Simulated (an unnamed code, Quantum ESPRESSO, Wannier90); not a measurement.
# straight Re chain, spacing 2.43 Å: Wannier functions and conductance, part 5 of 6

How many channels does the wire offer, and does a small Wannier basis get them right? The wire: straight Re chain, spacing 2.43 Å.

Quantum ESPRESSO 7.5 and Wannier90 3.1.0; plane-wave DFT, PBEsol, GBRV ultrasoft pseudopotentials; cross-check by the unnamed code with PAW datasets.

So far. Step 9 (Localisation, bands and conductance): Disentanglement stopped at its cap on iterations, so these spreads are not final. Step 9 (Localisation, bands and conductance): At least 1 of the functions sits far from every atom, off the bonds: the outer window has let in states of the vacuum, so the basis is not the atomic one that was projected.

## 12. Localisation, bands and conductance, with dist_cutoff = 2.92

Level of this step: maximally localised Wannier functions and ballistic conductance; plane-wave DFT, PBEsol, GBRV ultrasoft pseudopotentials (Wannier90).

How much does a setting matter? One run is repeated with a change.

File wan_w.win:

```
num_wann = 9
num_bands = 36
num_iter = 200
num_print_cycles = 20
conv_tol = 1e-8
conv_window = 5
guiding_centres = true
dis_num_iter = 1500
dis_conv_tol = 1e-8
dis_win_min = -13.3401
dis_win_max = 17.6599
dis_froz_max = -0.8401
search_shells = 120
fermi_energy = -2.3401

transport = true
transport_mode = bulk
one_dim_axis = z
dist_cutoff = 2.92
dist_cutoff_mode = one_dim
tran_win_min = -4.0
tran_win_max = 2.0
tran_energy_step = 0.02

bands_plot = true
bands_num_points = 96
begin kpoint_path
G 0.0 0.0 0.0 Z 0.0 0.0 0.5
end kpoint_path

begin projections
Re:s;p;d
end projections

begin unit_cell_cart
ang
  8.0000000000 0.0000000000 0.0000000000
  0.0000000000 8.0000000000 0.0000000000
  0.0000000000 0.0000000000 2.4300000000
end unit_cell_cart

begin atoms_frac
  Re 0.0000000000 0.0000000000 0.0000000000
end atoms_frac

mp_grid = 1 1 14
begin kpoints
  0.0 0.0 0.0000000000
  0.0 0.0 0.0714285714
  0.0 0.0 0.1428571429
  0.0 0.0 0.2142857143
  0.0 0.0 0.2857142857
  0.0 0.0 0.3571428571
  0.0 0.0 0.4285714286
  0.0 0.0 0.5000000000
  0.0 0.0 0.5714285714
  0.0 0.0 0.6428571429
  0.0 0.0 0.7142857143
  0.0 0.0 0.7857142857
  0.0 0.0 0.8571428571
  0.0 0.0 0.9285714286
end kpoints
```

The run is started by

```console
OMP_NUM_THREADS=1 wannier90.x wan_w > wan_w.run.log
```

The log of the run:

```text
[banner, memory and clock lines left out]
+---------------------------------------------------+
             |                                                   |
             |                   WANNIER90                       |
             |                                                   |
             +---------------------------------------------------+
             |                                                   |
             |        Welcome to the Maximally-Localized         |
             |        Generalized Wannier Functions code         |
             |                             |
             |                                                   |
             |                                                   |
             |  Wannier90 Developer Group:                       |
             |    Giovanni Pizzi    (EPFL)                       |
             |    Valerio Vitale    (Cambridge)                  |
             |    David Vanderbilt  (Rutgers University)         |
             |    Nicola Marzari    (EPFL)                       |
             |    Ivo Souza         (Universidad del Pais Vasco) |
             |    Arash A. Mostofi  (Imperial College London)    |
             |    Jonathan R. Yates (University of Oxford)       |
             |                                                   |
             |  For the full list of Wannier90 3.x authors,      |
             |  please check the code documentation and the      |
             |  README on the GitHub page of the code            |
             |                                                   |
             |                                                   |
             |                                                   |
             |  [ref] "Wannier90 as a community code:            |
             |        new features and applications",            |
             |        165902 (2020).                             |
             |            |
             |                                                   |
             |  in any publications arising from the use of      |
             |                                                   |
             |  [ref] "Maximally Localized Generalised Wannier   |
             |         Functions for Composite Energy Bands"     |
             |         N. Marzari and D. Vanderbilt              |
             |         Phys. Rev. B 56 12847 (1997)              |
             |                                                   |
             |  [ref] "Maximally Localized Wannier Functions     |
             |         for Entangled Energy Bands"               |
             |         I. Souza, N. Marzari and D. Vanderbilt    |
             |         Phys. Rev. B 65 035109 (2001)             |
             |                                                   |
             |                                                   |
             | Copyright (c) 1996-2020                           |
             |        The Wannier90 Developer Group and          |
             |        individual contributors                    |
             |                                                   |
             |      Release: 3.1.0        5th March    2020      |
             |                                                   |
             | This program is free software; you can            |
             | redistribute it and/or modify it under the terms  |
             | of the GNU General Public License as published by |
             | the Free Software Foundation; either version 2 of |
             | the License, or (at your option) any later version|
             |                                                   |
             | This program is distributed in the hope that it   |
             | will be useful, but WITHOUT ANY WARRANTY; without |
             | even the implied warranty of MERCHANTABILITY or   |
             | FITNESS FOR A PARTICULAR PURPOSE. See the GNU     |
             | General Public License for more details.          |
             |                                                   |
             | You should have received a copy of the GNU General|
             | Public License along with this program; if not,   |
             | write to the Free Software Foundation, Inc.,      |
             | 675 Mass Ave, Cambridge, MA 02139, USA.           |
             |                                                   |
             +---------------------------------------------------+
             +---------------------------------------------------+

 ******************************************************************************
 * -> Using CODATA 2006 constant values                                       *
 *    (                      *
 * -> Using Bohr value from CODATA                                            *
 ******************************************************************************

 Running in serial (with parallel executable)

                                    ------
                                    SYSTEM
                                    ------

                              Lattice Vectors (Ang)
                    a_1     8.000000   0.000000   0.000000
                    a_2     0.000000   8.000000   0.000000
                    a_3     0.000000   0.000000   2.430000

                   Unit Cell Volume:     155.52000  (Ang^3)

                        Reciprocal-Space Vectors (Ang^-1)
                    b_1     0.785398   0.000000   0.000000
                    b_2     0.000000   0.785398   0.000000
                    b_3     0.000000   0.000000   2.585673

 *----------------------------------------------------------------------------*
 |   Site       Fractional Coordinate          Cartesian Coordinate (Ang)     |
 +----------------------------------------------------------------------------+
 | Re   1   0.00000   0.00000   0.00000   |    0.00000   0.00000   0.00000    |
 *----------------------------------------------------------------------------*
                                ------------
                                K-POINT GRID
                                ------------

             Grid size =  1 x  1 x 14      Total points =   14

 *---------------------------------- MAIN ------------------------------------*
 |  Number of Wannier Functions               :                 9             |
 |  Number of Objective Wannier Functions     :                 9             |
 |  Number of input Bloch states              :                36             |
 |  Output verbosity (1=low, 5=high)          :                 1             |
[...]
Delta: O_D= -0.1621684E-01 O_OD= -0.4673054E-01 O_TOT= -0.6294738E-01 <-- DLTA
 Cycle:     40
[...]
Sum of centres and spreads ( -1.088689,  0.180116, -3.634104 )    13.51036125

     40    -0.235E-01     0.6239989186       13.5103612594       5.44  <-- CONV
        O_D=      0.0702685 O_OD=      2.9512151 O_TOT=     13.5103613 <-- SPRD
 Delta: O_D= -0.2866274E-02 O_OD= -0.2060308E-01 O_TOT= -0.2346935E-01 <-- DLTA
 Cycle:     60
[...]
Sum of centres and spreads ( -1.079839,  0.109131, -3.634216 )    13.09386512

     60    -0.112E-01     0.3360590790       13.0938651313       5.47  <-- CONV
        O_D=      0.0663512 O_OD=      2.5386363 O_TOT=     13.0938651 <-- SPRD
 Delta: O_D=  0.4069382E-04 O_OD= -0.1120835E-01 O_TOT= -0.1116765E-01 <-- DLTA
 Cycle:     80
[...]
Sum of centres and spreads ( -1.083275,  0.010495, -3.634315 )    12.92560200

     80    -0.724E-02     0.2443592987       12.9256020094       5.50  <-- CONV
        O_D=      0.0639736 O_OD=      2.3727508 O_TOT=     12.9256020 <-- SPRD
 Delta: O_D=  0.2771045E-03 O_OD= -0.7521404E-02 O_TOT= -0.7244299E-02 <-- DLTA
 Cycle:    100
[...]
Sum of centres and spreads ( -1.085029, -0.016333, -3.634221 )    12.86694163

    100    -0.130E-02     0.1460852696       12.8669416454       5.53  <-- CONV
        O_D=      0.0636390 O_OD=      2.3144250 O_TOT=     12.8669416 <-- SPRD
 Delta: O_D= -0.1295842E-03 O_OD= -0.1170850E-02 O_TOT= -0.1300434E-02 <-- DLTA

 Writing checkpoint file wan_w.chk... done

 Cycle:    120
[...]
Sum of centres and spreads ( -1.083952, -0.022616, -3.634249 )    12.85653219

    120    -0.209E-03     0.0456257415       12.8565322004       5.55  <-- CONV
        O_D=      0.0631018 O_OD=      2.3045528 O_TOT=     12.8565322 <-- SPRD
 Delta: O_D=  0.2905342E-04 O_OD= -0.2384158E-03 O_TOT= -0.2093623E-03 <-- DLTA
 Cycle:    140
[...]
Sum of centres and spreads ( -1.082996, -0.024291, -3.634252 )    12.85472619

    140    -0.500E-04     0.0207591202       12.8547262014       5.58  <-- CONV
        O_D=      0.0630420 O_OD=      2.3028066 O_TOT=     12.8547262 <-- SPRD
 Delta: O_D=  0.8470330E-05 O_OD= -0.5851889E-04 O_TOT= -0.5004856E-04 <-- DLTA
 Cycle:    160
[...]
Sum of centres and spreads ( -1.082672, -0.024623, -3.634248 )    12.85425457

    160    -0.171E-04     0.0173846538       12.8542545785       5.61  <-- CONV
        O_D=      0.0630653 O_OD=      2.3023116 O_TOT=     12.8542546 <-- SPRD
 Delta: O_D= -0.8590737E-05 O_OD= -0.8472891E-05 O_TOT= -0.1706363E-04 <-- DLTA
 Cycle:    180
[...]
Sum of centres and spreads ( -1.082516, -0.024603, -3.634250 )    12.85402283

    180    -0.104E-04     0.0096304020       12.8540228450       5.64  <-- CONV
        O_D=      0.0630490 O_OD=      2.3020963 O_TOT=     12.8540228 <-- SPRD
 Delta: O_D= -0.8004370E-06 O_OD= -0.9642846E-05 O_TOT= -0.1044328E-04 <-- DLTA
 Cycle:    200
[...]
Sum of centres and spreads ( -1.082403, -0.024471, -3.634250 )    12.85385499

    200    -0.895E-05     0.0084674816       12.8538549973       5.67  <-- CONV
        O_D=      0.0630673 O_OD=      2.3019101 O_TOT=     12.8538550 <-- SPRD
 Delta: O_D=  0.9360539E-05 O_OD= -0.1830912E-04 O_TOT= -0.8948581E-05 <-- DLTA

 Writing checkpoint file wan_w.chk... done

 Final State
[...]
WF centre and spread    2  ( -0.279612, -0.007951, -3.642081 )     1.75641131
  WF centre and spread    3  (  1.254539, -0.017622,  0.002097 )     1.66904065
  WF centre and spread    4  (  0.047938,  0.942484, -0.000419 )     1.47707616
  WF centre and spread    5  ( -0.165845, -0.031405,  0.003082 )     1.18793822
  WF centre and spread    6  (  0.067593, -0.000518, -0.004788 )     1.11512446
  WF centre and spread    7  ( -0.000335,  0.002742,  0.000391 )     1.08451417
  WF centre and spread    8  (  0.034433, -0.921228, -0.000380 )     1.46984549
  WF centre and spread    9  ( -0.062465,  0.054811,  0.000072 )     1.13955992
  Sum of centres and spreads ( -1.082403, -0.024471, -3.634250 )    12.85385499

         Spreads (Ang^2)       Omega I      =    10.488877630
        ================       Omega D      =     0.063067259
                               Omega OD     =     2.301910108
    Final Spread (Ang^2)       Omega Total  =    12.853854997

 Writing checkpoint file wan_w.chk... done

 *---------------------------------------------------------------------------*
 |                               PLOTTING                                    |
 *---------------------------------------------------------------------------*

 Translated centres
    translation centre in fractional coordinate:  0.000000  0.000000  0.000000
  WF centre     1  ( -1.978650, -0.045784,  0.007777 )
  WF centre     2  ( -0.279612, -0.007951, -1.212081 )
  WF centre     3  (  1.254539, -0.017622,  0.002097 )
  WF centre     4  (  0.047938,  0.942484, -0.000419 )
  WF centre     5  ( -0.165845, -0.031405,  0.003082 )
  WF centre     6  (  0.067593, -0.000518, -0.004788 )
  WF centre     7  ( -0.000335,  0.002742,  0.000391 )
  WF centre     8  (  0.034433, -0.921228, -0.000380 )
  WF centre     9  ( -0.062465,  0.054811,  0.000072 )

 Calculating interpolated band-structure

 *---------------------------------------------------------------------------*
 |                              TRANSPORT                                    |
 *---------------------------------------------------------------------------*

 Calculation of Quantum Conductance and DoS: bulk mode

 Maximum imaginary part of the real-space Hamiltonian:     0.106483

     Maximum real part of the real-space Hamiltonian at each lattice point
            Lattice point R           Max |H_ij(R)|
                  -8                     0.000000
                  -7                     0.000000
                  -6                     0.000000
                  -5                     0.000000
                  -4                     0.000000
                  -3                     0.000000
                  -2                     0.000000
                  -1                     2.060642
                   0                     4.641854
                   1                     2.060642
                   2                     0.000000
                   3                     0.000000
                   4                     0.000000
                   5                     0.000000
                   6                     0.000000
                   7                     0.000000
                   8                     0.000000

 Number of unit cells inside the principal layer:     1
 Number of Wannier Functions inside the principal layer:     9

 Calculating quantum conductance and density of states... done

 All done: wannier90 exiting
[key lines of the parts left out:]
|  Fermi energy (eV)                         :            -2.340             |
```

The changed values were drawn from a wide range, not chosen for quality; the comparison shows what they did here together.

The total spread is 12.9 against 12.9 Å². Between −2 and 1.5 eV the channel count differs from the first run's at 13 % of the energies, and at the Fermi level it is 6 against 6. Spreads don't depend on this cutoff; only the transport does.

(Part 5 of 6 ends here.)

[Logs are printed without paths, hosts, clocks, repeated set-up lines and the standing remarks that a program may print on its own settings, such as how far it seeks lower states.]

[Hosts, paths, dates, database ids (printed as entryN), source tags and the programs' standing remarks are cut or masked in the printed files.]

[Maps of the electrostatic potential energy from the unnamed code leave out the sawtooth potential of an applied field or a dipole correction, so their vacuum need not be flat; planar profiles and work functions include it.]
